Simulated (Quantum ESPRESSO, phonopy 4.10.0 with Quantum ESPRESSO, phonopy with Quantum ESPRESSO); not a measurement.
# C, 3 layers: zone-centre modes from displaced atoms, part 2 of 2

Is this structure of C, 3 layers stable at the zone centre?

Quantum ESPRESSO 7.5; DFT PBE+D3(BJ), plane waves, GBRV ultrasoft pseudopotentials (first level; the others are named where they enter).

So far, highest optical zone-centre mode (no LO-TO term) (cm⁻¹): step 4 (from forces to phonons, Quantum ESPRESSO PBE+D3(BJ) (own …) 1550.

## (7) From forces to phonons, Quantum ESPRESSO LDA (own cell)

Level of this step: DFT LDA, plane waves, GBRV ultrasoft pseudopotentials (phonopy 4.10.0 with Quantum ESPRESSO).

Input file phonons.py:

```python
import numpy as np
import phonopy

ph = phonopy.load('phonopy_disp.yaml', produce_fc=False, is_nac=False)
f = np.load('forces.npy')
ph.forces = f - f.mean(axis=1, keepdims=True)
ph.produce_force_constants()
ph.symmetrize_force_constants()
ph.run_qpoints([[0, 0, 0]])
print('THz', np.round(ph.qpoints.frequencies[0], 3))
ph.set_irreps([0, 0, 0], degeneracy_tolerance=0.05)
ph.show_irreps()
```

Started as:

```bash
$ python phonons.py
```

What it wrote:

```text
THz [-0.     0.     0.     0.45   0.45   0.966  0.966  1.74   2.921 26.633
 26.819 26.833 46.876 46.876 46.882 46.882 47.734 47.734]

-------------------------------
  Irreducible representations
-------------------------------
q-point: [0. 0. 0.]
Point group: -6m2
Point group at q-point: -6m2

Original rotation matrices:

     1         2         3         4         5         6
 --------  --------  --------  --------  --------  --------
  1  0  0  -1  1  0   0 -1  0   1  0  0  -1  1  0   0 -1  0
  0  1  0  -1  0  0   1 -1  0   0  1  0  -1  0  0   1 -1  0
  0  0  1   0  0 -1   0  0  1   0  0 -1   0  0  1   0  0 -1

     7         8         9        10        11        12
 --------  --------  --------  --------  --------  --------
  0 -1  0   1  0  0  -1  1  0   0 -1  0   1  0  0  -1  1  0
 -1  0  0   1 -1  0   0  1  0  -1  0  0   1 -1  0   0  1  0
  0  0 -1   0  0  1   0  0 -1   0  0  1   0  0 -1   0  0  1

Transformation matrix:

 1.000  0.000  0.000
 0.000  1.000  0.000
 0.000  0.000  1.000

Rotation matrices after transformation matrix:

     E        S3        C3        sgh       C3        S3
 --------  --------  --------  --------  --------  --------
  1  0  0  -1  1  0   0 -1  0   1  0  0  -1  1  0   0 -1  0
  0  1  0  -1  0  0   1 -1  0   0  1  0  -1  0  0   1 -1  0
  0  0  1   0  0 -1   0  0  1   0  0 -1   0  0  1   0  0 -1

    C'2       sgv       C'2       sgv       C'2       sgv
 --------  --------  --------  --------  --------  --------
  0 -1  0   1  0  0  -1  1  0   0 -1  0   1  0  0  -1  1  0
 -1  0  0   1 -1  0   0  1  0  -1  0  0   1 -1  0   0  1  0
  0  0 -1   0  0  1   0  0 -1   0  0  1   0  0 -1   0  0  1

Character table:

  1 (  -0.000): Not found. Try adjusting tolerance value in IRREPS.
    ( 3,   0.0) ( 2, 180.0) ( 0,   0.0) ( 1,   0.0) ( 0,   0.0) ( 2, 180.0)
    ( 1, 180.0) ( 1,   0.0) ( 1, 180.0) ( 1,   0.0) ( 1, 180.0) ( 1,   0.0)

  4 (   0.450): E''
    ( 2,   0.0) ( 1,   0.0) ( 1, 180.0) ( 2, 180.0) ( 1, 180.0) ( 1,   0.0)
    ( 0,   0.0) ( 0,   0.0) ( 0,   0.0) ( 0,   0.0) ( 0,   0.0) ( 0,   0.0)

  6 (   0.966): E'
    ( 2,   0.0) ( 1, 180.0) ( 1, 180.0) ( 2,   0.0) ( 1, 180.0) ( 1, 180.0)
    ( 0,   0.0) ( 0,   0.0) ( 0,   0.0) ( 0,   0.0) ( 0,   0.0) ( 0,   0.0)

  8 (   1.740): A1'
    ( 1,   0.0) ( 1,   0.0) ( 1,   0.0) ( 1,   0.0) ( 1,   0.0) ( 1,   0.0)
    ( 1,   0.0) ( 1,   0.0) ( 1,   0.0) ( 1,   0.0) ( 1,   0.0) ( 1,   0.0)

  9 (   2.921): A2''
    ( 1,   0.0) ( 1, 180.0) ( 1,   0.0) ( 1, 180.0) ( 1,   0.0) ( 1, 180.0)
    ( 1, 180.0) ( 1,   0.0) ( 1, 180.0) ( 1,   0.0) ( 1, 180.0) ( 1,   0.0)

 10 (  26.633): A2''
    ( 1,   0.0) ( 1, 180.0) ( 1,   0.0) ( 1, 180.0) ( 1,   0.0) ( 1, 180.0)
    ( 1, 180.0) ( 1,   0.0) ( 1, 180.0) ( 1,   0.0) ( 1, 180.0) ( 1,   0.0)

 11 (  26.819): Not found. Try adjusting tolerance value in IRREPS.
    ( 2,   0.0) ( 0,   0.0) ( 2,   0.0) ( 0,   0.0) ( 2,   0.0) ( 0,   0.0)
    ( 0,   0.0) ( 2,   0.0) ( 0,   0.0) ( 2,   0.0) ( 0,   0.0) ( 2,   0.0)

 13 (  46.876): Not found. Try adjusting tolerance value in IRREPS.
    ( 4,   0.0) ( 0,   0.0) ( 2, 180.0) ( 0,   0.0) ( 2, 180.0) ( 0,   0.0)
    ( 0,   0.0) ( 0,   0.0) ( 0,   0.0) ( 0,   0.0) ( 0,   0.0) ( 0,   0.0)

 17 (  47.734): E'
    ( 2,   0.0) ( 1, 180.0) ( 1, 180.0) ( 2,   0.0) ( 1, 180.0) ( 1, 180.0)
    ( 0,   0.0) ( 0,   0.0) ( 0,   0.0) ( 0,   0.0) ( 0,   0.0) ( 0,   0.0)
```

Worked out from the results:

```
highest optical zone-centre mode (no LO-TO term) : 1592 cm⁻¹
lowest optical zone-centre mode                  : 15 cm⁻¹
```

No LO-TO term; unit eigenvectors of the mass-weighted matrix. Modes at Γ:

| mode | frequency (cm⁻¹) |
| --- | --- |
| 1 | 0.0 |
| 2 | 0.0 |
| 3 | 0.0 |
| 4 | 15.0 |
| 5 | 15.0 |
| 6 | 32.2 |
| 7 | 32.2 |
| 8 | 58.0 |
| 9 | 97.5 |
| 10 | 888.4 |
| 11 | 894.6 |
| 12 | 895.0 |
| 13 | 1563.6 |
| 14 | 1563.6 |
| 15 | 1563.8 |
| 16 | 1563.8 |
| 17 | 1592.2 |
| 18 | 1592.2 |

The highest optical mode goes from 1550 cm⁻¹ in the first level to 1592 cm⁻¹, in a cell 1.7 % smaller, which alone would push it that way. The 6 lowest optical modes, in which whole layers slide or breathe, lie at 15, 32, 58 and 97 cm⁻¹.

## (8) The two compared: Quantum ESPRESSO PBE+D3(BJ) GBRV ultrasoft 45 (own cell) and Quantum ESPRESSO LDA GBRV ultrasoft 45 (own cell)

Modes are matched by rank at each shared wavevector, so modes of unlike symmetry can be paired where their order differs.

Worked out from the results:

```
root-mean-square difference : 27 cm⁻¹
largest difference          : 42.44 cm⁻¹
```

The 12 of 15 modes that differ most. Frequencies side by side:

| q (reciprocal lattice) | mode | Quantum ESPRESSO PBE+D3(BJ) GBRV ultrasoft 45 (own cell) (cm⁻¹) | Quantum ESPRESSO LDA GBRV ultrasoft 45 (own cell) (cm⁻¹) |
| --- | --- | --- | --- |
| 0 0 0 | 6 | 28.1 | 32.21 |
| 0 0 0 | 7 | 28.1 | 32.21 |
| 0 0 0 | 8 | 57.53 | 58.03 |
| 0 0 0 | 10 | 870.6 | 888.4 |
| 0 0 0 | 11 | 873.5 | 894.6 |
| 0 0 0 | 12 | 874.1 | 895 |
| 0 0 0 | 13 | 1525 | 1564 |
| 0 0 0 | 14 | 1525 | 1564 |
| 0 0 0 | 15 | 1525 | 1564 |
| 0 0 0 | 16 | 1525 | 1564 |
| 0 0 0 | 17 | 1550 | 1592 |
| 0 0 0 | 18 | 1550 | 1592 |

The largest difference on the solved modes is 42.4 cm⁻¹, 2.7 % of the first level's highest frequency, between 1550 and 1592 cm⁻¹ as paired by rank.

## (9) The level's own cell, Quantum ESPRESSO PBEsol

A level has its own equilibrium cell, which is sought here; levels that aren't relaxed below take the first one's cell. Plane waves with GBRV ultrasoft potentials: the basis doesn't move with the atoms and converges with the cutoff.

The potential files change with the level, under the same file names as before.

This step: DFT PBEsol, plane waves, GBRV ultrasoft pseudopotentials (Quantum ESPRESSO 7.5).

Input file relax.py:

```python
import os
import numpy as np
from ase.io import read, write
from ase.calculators.espresso import Espresso, EspressoProfile
from ase.constraints import FixSymmetry
from ase.optimize import BFGS
from ase.filters import FrechetCellFilter

def calculator(label):
    return Espresso(profile=EspressoProfile(command='mpirun -n 8 pw.x -nk 8', pseudo_dir=os.path.abspath('pseudo')), directory=label,
                    pseudopotentials={'C': 'C.upf'}, kpts=(12, 12, 1),
                    input_data=dict(ecutwfc=61.0, ecutrho=366.0, occupations='smearing', smearing='fd', degauss=0.00735, conv_thr=1e-10,
                                    mixing_beta=0.7, electron_maxstep=200, tprnfor=True, tstress=True))

atoms = read('POSCAR')
atoms.set_constraint(FixSymmetry(atoms, symprec=1e-3))
atoms.calc = calculator('relax')
opt = BFGS(FrechetCellFilter(atoms, mask=[1, 1, 0, 0, 0, 1]), trajectory='relax.traj')
if not opt.run(fmax=0.002, steps=80):
    raise RuntimeError('relaxation not converged')
print('cell', atoms.cell.cellpar().round(4), 'volume per atom', round(atoms.get_volume() / len(atoms), 4))
```

Input file POSCAR:

```
C 
 1.0000000000000000
     1.2325901063201368   -2.1349086890532014    0.0000000000000000
     1.2325901063201368    2.1349086890532014    0.0000000000000000
     0.0000000000000000    0.0000000000000000   21.6999999999999993
 C  
   6
Direct
 -0.0000000000000000  0.0000000000000000  0.3431461000000000
  0.3333333333333333  0.6666666666666666  0.3431226000000000
 -0.0000000000000000  0.0000000000000000  0.5000000000000000
  0.6666666666666666  0.3333333333333333  0.5000000000000000
 -0.0000000000000000  0.0000000000000000  0.6568539000000000
  0.3333333333333333  0.6666666666666666  0.6568773999999999
```

Started as:

```bash
$ python relax.py
```

What it wrote:

```text
[banners, grids, parts of the stress and lines that vanish by symmetry left out]
[clock times left out]
Step          Energy          fmax
BFGS:    0     -936.770277        0.164593
BFGS:    1     -936.770992        0.137921
[...]
BFGS:    8     -936.778087        0.002936
BFGS:    9     -936.778089        0.000477
cell [  2.4594   2.4594  21.7     90.      90.     120.    ] volume per atom 18.9447
```

The job ended after 97 s (8 MPI ranks of Arm Neoverse V1, shared host).

The steps of the relaxation:

| step | energy less that of the first step (eV) | largest force (eV/Å) | volume (Å³) |
| --- | --- | --- | --- |
| 1 | 0.0000 | 0.0159 | 114.21 |
| 2 | -0.0007 | 0.0157 | 114.12 |
| 3 | -0.0024 | 0.0157 | 113.64 |
| 4 | -0.0024 | 0.0155 | 113.65 |
| 5 | -0.0055 | 0.0522 | 113.85 |
| 6 | -0.0069 | 0.0549 | 113.82 |
| 7 | -0.0077 | 0.0324 | 113.71 |
| 8 | -0.0078 | 0.0107 | 113.67 |
| 9 | -0.0078 | 0.0029 | 113.67 |
| 10 | -0.0078 | 0.0005 | 113.67 |

| cell as run | before | after | change |
| --- | --- | --- | --- |
| a (Å) | 2.465 | 2.459 | -0.2 % |
| b (Å) | 2.465 | 2.459 | -0.2 % |

The atoms that moved most (Å, along periodic axes as changes of fractional coordinates times the final cell, across vacuum about the mean position):

| atom | dx | dy | dz | length |
| --- | --- | --- | --- | --- |
| C1 | 0.000 | 0.000 | -0.220 | 0.220 |
| C5 | 0.000 | 0.000 | 0.220 | 0.220 |
| C6 | 0.000 | 0.000 | 0.220 | 0.220 |
| C2 | 0.000 | 0.000 | -0.220 | 0.220 |

The relaxed structure:

```cif
data_structure
_symmetry_space_group_name_H-M 'P 1'
_symmetry_Int_Tables_number 1
_cell_length_a 2.4594
_cell_length_b 2.4594
_cell_length_c 21.7000
_cell_angle_alpha 90.000
_cell_angle_beta 90.000
_cell_angle_gamma 120.000
_cell_volume 113.67
loop_
_atom_site_label
_atom_site_type_symbol
_atom_site_fract_x
_atom_site_fract_y
_atom_site_fract_z
_atom_site_occupancy
C1 C 0.00000 0.00000 0.33301 1
C2 C 0.33333 0.66667 0.33300 1
C3 C 0.00000 0.00000 0.50000 1
C4 C 0.66667 0.33333 0.50000 1
C5 C 0.00000 0.00000 0.66699 1
C6 C 0.33333 0.66667 0.66700 1
```

Worked out from the results:

- area per atom: 0.873 Å²

The cutoff is raised for this step, since the stress converges more slowly than the forces and a low one would shrink the cell.

## (10) Displaced cells, Quantum ESPRESSO PBEsol (own cell)

In this tall cell the chosen directions point almost along c, so the in-plane shifts are only some thousandths of an Å and the in-plane and shear modes carry more noise.

Input file forces.py:

```python
import os
import numpy as np
from ase.io import read, write
from ase.calculators.espresso import Espresso, EspressoProfile
from glob import glob

def calculator(label):
    return Espresso(profile=EspressoProfile(command='mpirun -n 8 pw.x -nk 8', pseudo_dir=os.path.abspath('pseudo')), directory=label,
                    pseudopotentials={'C': 'C.upf'}, kpts=(12, 12, 1),
                    input_data=dict(ecutwfc=45.0, ecutrho=270.0, occupations='smearing', smearing='fd', degauss=0.00735, conv_thr=1e-10,
                                    mixing_beta=0.7, electron_maxstep=200, tprnfor=True, tstress=False))

forces = []
for name in sorted(glob('POSCAR-*')):
    atoms = read(name, format='vasp')
    atoms.calc = calculator(name.replace('POSCAR', 'disp'))
    forces.append(atoms.get_forces())
    print(name, 'energy', round(atoms.get_potential_energy(), 6), 'eV  largest force', round(float(abs(forces[-1]).max()), 5), 'eV/A', flush=True)
np.save('forces.npy', np.array(forces))
```

Input file POSCAR:

```
C 
 1.0000000000000000
     1.2296871188758809   -2.1298805673060159    0.0000000000000000
     1.2296871188758809    2.1298805673060159    0.0000000000000000
     0.0000000000000000    0.0000000000000000   21.6999999999999993
 C  
   6
Direct
 -0.0000000000000000  0.0000000000000000  0.3330090000000000
  0.3333333333333333  0.6666666666666666  0.3329968000000000
 -0.0000000000000000  0.0000000000000000  0.5000000000000000
  0.6666666666666666  0.3333333333333334  0.5000000000000000
 -0.0000000000000000  0.0000000000000000  0.6669910000000000
  0.3333333333333333  0.6666666666666666  0.6670032000000000
```

Input file displace.py:

```python
import phonopy
from phonopy.interface.calculator import read_crystal_structure, write_supercells_with_displacements

cell, info = read_crystal_structure('POSCAR', interface_mode='vasp')
ph = phonopy.Phonopy(cell, supercell_matrix=[1, 1, 1], primitive_matrix='P')
ph.generate_displacements(distance=0.02)
write_supercells_with_displacements('vasp', ph.supercell, ph.supercells_with_displacements)
ph.save('phonopy_disp.yaml')
print(len(ph.supercells_with_displacements), 'displaced supercells of', len(ph.supercell), 'atoms')
```

Started as:

```bash
$ python displace.py
$ python forces.py
```

What it wrote:

```text
POSCAR-001 energy -936.76381 eV  largest force 0.33666 eV/A
POSCAR-002 energy -936.763787 eV  largest force 0.33786 eV/A
POSCAR-003 energy -936.76378 eV  largest force 0.33848 eV/A
POSCAR-004 energy -936.763804 eV  largest force 0.33733 eV/A
POSCAR-005 energy -936.763813 eV  largest force 0.33544 eV/A
POSCAR-006 energy -936.763798 eV  largest force 0.33697 eV/A
```

Wall time 71 s (8 MPI ranks).

The largest force component is 0.34 eV/Å. The forces are taken at 45 Ry, well under the cutoff of the relaxation, so they carry a larger basis error.

## (11) From forces to phonons, Quantum ESPRESSO PBEsol (own cell)

phonons.py is that of step 7.

Started as:

```bash
$ python phonons.py
```

What it wrote:

```text
THz [-0.    -0.     0.     0.326  0.326  0.612  0.612  0.878  1.38  26.207
 26.282 26.286 46.023 46.023 46.025 46.025 46.577 46.577]

-------------------------------
  Irreducible representations
-------------------------------
q-point: [0. 0. 0.]
Point group: -6m2
Point group at q-point: -6m2

Original rotation matrices:

     1         2         3         4         5         6
 --------  --------  --------  --------  --------  --------
  1  0  0  -1  1  0   0 -1  0   1  0  0  -1  1  0   0 -1  0
  0  1  0  -1  0  0   1 -1  0   0  1  0  -1  0  0   1 -1  0
  0  0  1   0  0 -1   0  0  1   0  0 -1   0  0  1   0  0 -1

     7         8         9        10        11        12
 --------  --------  --------  --------  --------  --------
[...]
Transformation matrix:

 1.000  0.000  0.000
 0.000  1.000  0.000
 0.000  0.000  1.000

Rotation matrices after transformation matrix:

     E        S3        C3        sgh       C3        S3
 --------  --------  --------  --------  --------  --------
[...]
C'2       sgv       C'2       sgv       C'2       sgv
 --------  --------  --------  --------  --------  --------
[...]
-1  0  0   1 -1  0   0  1  0  -1  0  0   1 -1  0   0  1  0
  0  0 -1   0  0  1   0  0 -1   0  0  1   0  0 -1   0  0  1

Character table:

  1 (  -0.000): Not found. Try adjusting tolerance value in IRREPS.
    ( 3,   0.0) ( 2, 180.0) ( 0,   0.0) ( 1,   0.0) ( 0,   0.0) ( 2, 180.0)
    ( 1, 180.0) ( 1,   0.0) ( 1, 180.0) ( 1,   0.0) ( 1, 180.0) ( 1,   0.0)

  4 (   0.326): E''
    ( 2,   0.0) ( 1,   0.0) ( 1, 180.0) ( 2, 180.0) ( 1, 180.0) ( 1,   0.0)
[...]
6 (   0.612): E'
[...]
8 (   0.878): A1'
[...]
9 (   1.380): A2''
[...]
10 (  26.207): A2''
[...]
11 (  26.282): Not found. Try adjusting tolerance value in IRREPS.
[...]
13 (  46.023): Not found. Try adjusting tolerance value in IRREPS.
[...]
17 (  46.577): E'
    ( 2,   0.0) ( 1, 180.0) ( 1, 180.0) ( 2,   0.0) ( 1, 180.0) ( 1, 180.0)
    ( 0,   0.0) ( 0,   0.0) ( 0,   0.0) ( 0,   0.0) ( 0,   0.0) ( 0,   0.0)
```

Worked out from the results:

```
highest optical zone-centre mode (no LO-TO term) : 1554 cm⁻¹
lowest optical zone-centre mode                  : 10.89 cm⁻¹
```

No LO-TO term; unit eigenvectors of the mass-weighted matrix. Modes at Γ:

| mode | frequency (cm⁻¹) |
| --- | --- |
| 1 | 0.0 |
| 2 | 0.0 |
| 3 | 0.0 |
| 4 | 10.9 |
| 5 | 10.9 |
| 6 | 20.4 |
| 7 | 20.4 |
| 8 | 29.3 |
| 9 | 46.0 |
| 10 | 874.2 |
| 11 | 876.7 |
| 12 | 876.8 |
| 13 | 1535.2 |
| 14 | 1535.2 |
| 15 | 1535.2 |
| 16 | 1535.2 |
| 17 | 1553.7 |
| 18 | 1553.7 |

The highest optical mode goes from 1550 cm⁻¹ in the first level to 1554 cm⁻¹, in a cell 0.5 % smaller, which alone would push it that way. The 6 lowest optical modes, in which whole layers slide or breathe, lie at 11, 20, 29 and 46 cm⁻¹.

## (12) The two compared: Quantum ESPRESSO PBE+D3(BJ) GBRV ultrasoft 45 (own cell) and Quantum ESPRESSO PBEsol GBRV ultrasoft 45 (own cell)

Modes are paired by rank here, not by symmetry.

Numbers from this step:

| Item | Value |
| --- | --- |
| root-mean-square difference | 16.47 cm⁻¹ |
| largest difference | 51.15 cm⁻¹ |

The 12 of 15 modes that differ most. Frequencies side by side:

| q (reciprocal lattice) | mode | Quantum ESPRESSO PBE+D3(BJ) GBRV ultrasoft 45 (own cell) (cm⁻¹) | Quantum ESPRESSO PBEsol GBRV ultrasoft 45 (own cell) (cm⁻¹) |
| --- | --- | --- | --- |
| 0 0 0 | 4 | 15.08 | 10.89 |
| 0 0 0 | 5 | 15.08 | 10.89 |
| 0 0 0 | 6 | 28.1 | 20.41 |
| 0 0 0 | 7 | 28.1 | 20.41 |
| 0 0 0 | 8 | 57.53 | 29.29 |
| 0 0 0 | 9 | 97.18 | 46.03 |
| 0 0 0 | 13 | 1525 | 1535 |
| 0 0 0 | 14 | 1525 | 1535 |
| 0 0 0 | 15 | 1525 | 1535 |
| 0 0 0 | 16 | 1525 | 1535 |
| 0 0 0 | 17 | 1550 | 1554 |
| 0 0 0 | 18 | 1550 | 1554 |

The largest difference on the solved modes is 51.1 cm⁻¹, 3.3 % of the first level's highest frequency, between 97 and 46 cm⁻¹ as paired by rank.

## (13) All levels side by side

Results and cost are set side by side.

Optical modes at the zone centre, no LO-TO term; the CPU times of displaced-cell rows hold their relaxation where they had one. Levels:

| level | volume (Å³/atom) | highest (cm⁻¹) | median (cm⁻¹) | lowest optical (cm⁻¹) | imaginary modes | CPU time (s) |
| --- | --- | --- | --- | --- | --- | --- |
| Quantum ESPRESSO PBE+D3(BJ) GBRV ultrasoft 45 (own cell) | 19.03 | 1550 | 873.5 | 15.1 | 0 | 1687 |
| Quantum ESPRESSO LDA GBRV ultrasoft 45 (own cell) | 18.71 | 1592 | 894.6 | 15 | 0 | 1468 |
| Quantum ESPRESSO PBEsol GBRV ultrasoft 45 (own cell) | 18.95 | 1554 | 876.7 | 10.9 | 0 | 1324 |

The highest mode spans 1549.8 to 1592.2 cm⁻¹ over the rows.

## (14) Results

| Property | Result |
| --- | --- |
| space group after relaxation | P-6m2 |
| highest and lowest optical mode, Quantum ESPRESSO PBE+D3(BJ) GBRV ultrasoft 45 (own cell) | 1550 and 15 cm⁻¹ |
| highest and lowest optical mode, Quantum ESPRESSO LDA GBRV ultrasoft 45 (own cell) | 1592 and 15 cm⁻¹ |
| highest and lowest optical mode, Quantum ESPRESSO PBEsol GBRV ultrasoft 45 (own cell) | 1554 and 11 cm⁻¹ |
| highest optical zone-centre mode (no LO-TO term) (first level) | 1550 cm⁻¹ |

What this shows: With Quantum ESPRESSO PBE+D3(BJ) the optical modes of C at the zone centre run from 15 to 1550 cm⁻¹, so it is stable at Γ. Each in its own relaxed cell, Quantum ESPRESSO PBEsol GBRV ultrasoft 45 misses Quantum ESPRESSO PBE+D3(BJ) GBRV ultrasoft 45 by 1.1 %, and Quantum ESPRESSO LDA GBRV ultrasoft 45, the farthest, misses it by 1.7 % of its highest frequency (root mean square). The rigid-layer modes lie at 15, 28, 58 and 97 cm⁻¹ with PBE+D3(BJ); 15, 32, 58 and 97 cm⁻¹ with LDA; 11, 20, 29 and 46 cm⁻¹ with PBEsol. The shear modes among them rest on in-plane shifts of a few thousandths of an Å and are less sure than the breathing modes. Quantum ESPRESSO LDA GBRV ultrasoft 45 (own cell) and Quantum ESPRESSO PBEsol GBRV ultrasoft 45 (own cell) stand 1.7 % apart by the same measure. Where modes are paired by rank, a crossing of modes can hide larger changes than these shares show. No row of the table has an imaginary mode at the zone centre; other wavevectors were not solved. These are harmonic frequencies at zero temperature: anharmonic shifts and linewidths and thermal expansion are left out. The sheet is repeated along c with vacuum between and no cut of the Coulomb interaction. In a metal the frequencies hang on the k mesh and the smearing, most of all near Kohn anomalies. The slab follows the bulk's usual stacking. Volumes include the vacuum, so their changes are changes of area. Without a dispersion term the binding between layers is left to the functional's own error: LDA binds by chance, gradient-corrected functionals hardly bind.

[Host names and launcher messages were left out of these logs when they were recorded.]

[Logs are printed without paths, hosts, clocks, repeated set-up lines and the standing remarks that a program may print on its own settings, such as how far it seeks lower states.]

[Hosts, paths, dates, database ids (printed as entryN), source tags and the programs' standing remarks are cut or masked in the printed files.]
